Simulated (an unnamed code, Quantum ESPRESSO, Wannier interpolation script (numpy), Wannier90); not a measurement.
## Is honeycomb Pb sheet capped with H on both sides topological?

Do the filled bands of honeycomb Pb sheet capped with H on both sides carry a topological index?

Program: the unnamed code. Level of theory: PBE, plane waves, spinors with spin–orbit coupling. Results are calculated unless marked as measured.

Report form: the programs' logs are mostly left out.

## (1) The structure

The cell holds 4 atoms: 2 Pb and 2 H. Its edges and angles: a = 5.282 Å, b = 5.282 Å, c = 17.040 Å, α = 90.0°, β = 90.0°, γ = 120.0°. own sheet built from covalent radii, 13 A of vacuum; start for a relaxation. Vacuum lies along c.

 

## (2) Coarse relaxation

The built sheet is only a guess, so atoms and in-plane cell are relaxed first, cheaply: no spin–orbit coupling and a coarse mesh. The height of the cell is held.

Input file input.yaml:

```yaml
crystal:
  lattice:
    - [5.281864, 0.0, 0.0]
    - [-2.640932, 4.574229, 0.0]
    - [0.0, 0.0, 17.04]
  atoms:
    - { symbol: Pb, position: [0.33333333, 0.66666667, 0.51467136] }
    - { symbol: Pb, position: [0.66666667, 0.33333333, 0.48532864] }
    - { symbol: H, position: [0.33333333, 0.66666667, 0.6185446] }
    - { symbol: H, position: [0.66666667, 0.33333333, 0.3814554] }
kpoints:
  mp_grid: { grid: [4, 4, 1] }
scf:
  occupations: { method: fermi_dirac, width: 0.05 }
  max_iter: 100
hamiltonian:
  xc: pbe
relax:
  adjacent_minimum: "off"
  f_tol: 0.05
  max_steps: 40
  cell: { fix: [c, alpha, beta] }
```

The run is started by

```console
> dft run input.yaml --threads 4 --pin off --max-ram 10240MiB --backend cpu --events-out ev --progress --plain --runs-dir out
```

The job ended after 3.2 s (4 threads of Arm Neoverse V2, shared host; peak memory 0.54 GiB).

The steps of the relaxation:

```tsv
step	energy less that of the first step (eV)	largest force component (eV/Å)	pressure (GPa)	volume (Å³)
1	0.0000	0.6542	0.09	411.69
2	-0.0884	0.0918	-0.36	405.26
3	-0.1063	0.0753	-0.26	399.47
4	-0.1269	0.1321	-0.02	383.26
5	-0.1296	0.0392	0.00	380.38
6*	-0.1277	0.0388	0.00	380.38
```

Relaxation steps marked * repeat the geometry before them on a plane-wave basis chosen anew for their cell, so energy and pressure can jump there.

Forces are held to the 12 operations that the run works with; a distortion that breaks them can't arise in this run.

```tsv
cell as run	before	after	change
a (Å)	5.282	5.077	-3.9 %
b (Å)	5.282	5.077	-3.9 %
```

The atoms that moved most (Å, along periodic axes as changes of fractional coordinates times the final cell, across vacuum about the mean position):

```tsv
atom	dx	dy	dz	length
H4	0.000	0.000	-0.182	0.182
H3	0.000	0.000	0.182	0.182
Pb1	0.000	0.000	0.132	0.132
Pb2	0.000	0.000	-0.132	0.132
```

Final coordinates:

```xyz
4
Lattice="5.0770 0.0000 0.0000 -2.5385 4.3969 0.0000 0.0000 0.0000 17.0400" Properties=species:S:1:pos:R:3
Pb    0.0000    2.9312    8.9021
Pb    2.5385    1.4656    8.1379
H     0.0000    2.9312   10.7224
H     2.5385    1.4656    6.3176
```

## (3) Relaxation

A finer mesh and a tighter force limit carry the relaxation on; a new start also renews the basis for the changed cell.

Input file input.yaml:

```yaml
crystal:
  lattice:
    - [5.0770461332, 0.0, 0.0]
    - [-2.5385230666, 4.3968509275, 0.0]
    - [0.0, 0.0, 17.04]
  atoms:
    - { symbol: Pb, position: [0.3333333333, 0.6666666667, 0.5224259926] }
    - { symbol: Pb, position: [0.6666666667, 0.3333333333, 0.4775740074] }
    - { symbol: H, position: [0.3333333333, 0.6666666667, 0.6292499231] }
    - { symbol: H, position: [0.6666666667, 0.3333333333, 0.3707500769] }
kpoints:
  mp_grid: { grid: [6, 6, 1] }
scf:
  occupations: { method: fermi_dirac, width: 0.05 }
  max_iter: 100
hamiltonian:
  xc: pbe
relax:
  adjacent_minimum: "off"
  f_tol: 0.01
  max_steps: 60
  cell: { fix: [c, alpha, beta] }
```

Wall time 4.2 s (4 threads); peak memory 0.59 GiB.

Relaxation path:

```tsv
step	energy less that of the first step (eV)	largest force component (eV/Å)	pressure (GPa)	volume (Å³)
1	0.0000	0.0569	-0.05	380.38
2	0.0304	0.4066	-0.21	377.29
3	-0.0015	0.0026	-0.04	378.46
4	-0.0022	0.0125	-0.02	376.29
5	-0.0024	0.0046	0.00	375.34
6*	-0.0020	0.0047	0.00	375.34
```

Relaxation steps marked * repeat the geometry before them on a plane-wave basis chosen anew for their cell, so energy and pressure can jump there. Relaxation step 2 was tried and not accepted.

Forces are held to the 12 operations that the run works with; a distortion that breaks them can't arise in this run.

```tsv
cell as run	before	after	change
a (Å)	5.077	5.043	-0.7 %
b (Å)	5.077	5.043	-0.7 %
```

The atoms that moved most (Å, along periodic axes as changes of fractional coordinates times the final cell, across vacuum about the mean position):

```tsv
atom	dx	dy	dz	length
Pb2	0.000	0.000	-0.018	0.018
Pb1	0.000	0.000	0.018	0.018
H3	0.000	0.000	0.015	0.015
H4	0.000	0.000	-0.015	0.015
```

The relaxed structure:

```cif
data_structure
_symmetry_space_group_name_H-M 'P 1'
_symmetry_Int_Tables_number 1
_cell_length_a 5.0433
_cell_length_b 5.0433
_cell_length_c 17.0400
_cell_angle_alpha 90.000
_cell_angle_beta 90.000
_cell_angle_gamma 120.000
_cell_volume 375.34
loop_
_atom_site_label
_atom_site_type_symbol
_atom_site_fract_x
_atom_site_fract_y
_atom_site_fract_z
_atom_site_occupancy
Pb1 Pb 0.33333 0.66667 0.52349 1
Pb2 Pb 0.66667 0.33333 0.47651 1
H3 H 0.33333 0.66667 0.63013 1
H4 H 0.66667 0.33333 0.36987 1
```

## (4) The state with spin–orbit coupling, the unnamed code

Spin–orbit coupling can change the order of the bands, so the run uses two-component states.

Input file input.yaml:

```yaml
crystal:
  lattice:
    - [5.0432883731, 0.0, 0.0]
    - [-2.5216441865, 4.3676158497, 0.0]
    - [0.0, 0.0, 17.04]
  atoms:
    - { symbol: Pb, position: [0.3333333333, 0.6666666667, 0.523494408] }
    - { symbol: Pb, position: [0.6666666667, 0.3333333333, 0.476505592] }
    - { symbol: H, position: [0.3333333333, 0.6666666667, 0.6301319028] }
    - { symbol: H, position: [0.6666666667, 0.3333333333, 0.3698680972] }
kpoints:
  mp_grid: { grid: [5, 5, 1] }
  band_path:
    path:
      - [0.0, 0.0, 0.0]
      - [0.5, 0.0, 0.0]
      - [0.3333333333, 0.3333333333, 0.0]
      - [0.0, 0.0, 0.0]
    npoints: 15
scf:
  occupations: { method: fermi_dirac, width: 0.05 }
  n_extra_bands: 12
  max_iter: 120
hamiltonian:
  xc: pbe
magnetization:
  noncollinear: true
  spin_orbit: true
output:
  write_bands: true
  eigenvalues: true
checkpoint:
  write: ck
```

Wall time 21 s (4 threads); peak memory 1.4 GiB; 84 s of CPU time.

Read from the output:

```yaml
fermi_energy: -2.195 eV
gap_the_smaller_of_mesh_and_path: 1.026 eV
```

The run, held to time reversal, converged; its Fermi energy lies at -2.20 eV on this program's zero.

## (5) Topological invariants

The run restarts from the converged density, follows the filled states over planes of the zone, and reads parities where the symmetry of the state allows it.

input.yaml, the sections that differ from step 4:

```yaml
kpoints:
  mp_grid: { grid: [5, 5, 1] }
checkpoint:
  read: ck
output:
  topological_invariants: true
# crystal, scf, hamiltonian, magnetization: as in step 4
```

It took 15 s on 4 threads; peak memory 1.2 GiB.

Planes of the zone:

```tsv
normal	place	result
b3	centre	ν = 1
```

Odd-parity filled bands at the time-reversal-invariant points:

```tsv
k	odd bands
(0.0, 0.0, 0.0)	14
(0.0, 0.5, 0.0)	16
(0.5, 0.0, 0.0)	16
(0.5, 0.5, 0.0)	16
```

The Z₂ index is 1: the filled bands are those of a quantum spin Hall system, with protected edge states across the direct gap.

## (6) Summary of results

```yaml
direct_gap_between_filled_and_empty_bands: open
z_index_of_the_sheet: 1
```

What this shows: The Z₂ index is 1: the filled bands are those of a quantum spin Hall system, with protected edge states across the direct gap. Semilocal functionals can invert narrow gaps falsely.

[Logs and program files are shortened in this print: banners, set-up blocks, solver, clock and traceback lines can be left out without a mark of their own.]

[Logs are printed without paths, hosts, clocks, repeated set-up lines and the standing remarks that a program may print on its own settings, such as how far it seeks lower states.]

[Hosts, paths, dates, database ids (printed as entryN), source tags and the programs' standing remarks are cut or masked in the printed files.]

[Where a cell is said to come from a database of computed structures, the database is the Materials Project.]

[Lattice constants of own cells that a recipe calls measured were typed without a cited source.]

[This study's Quantum ESPRESSO runs used version 7.5.]
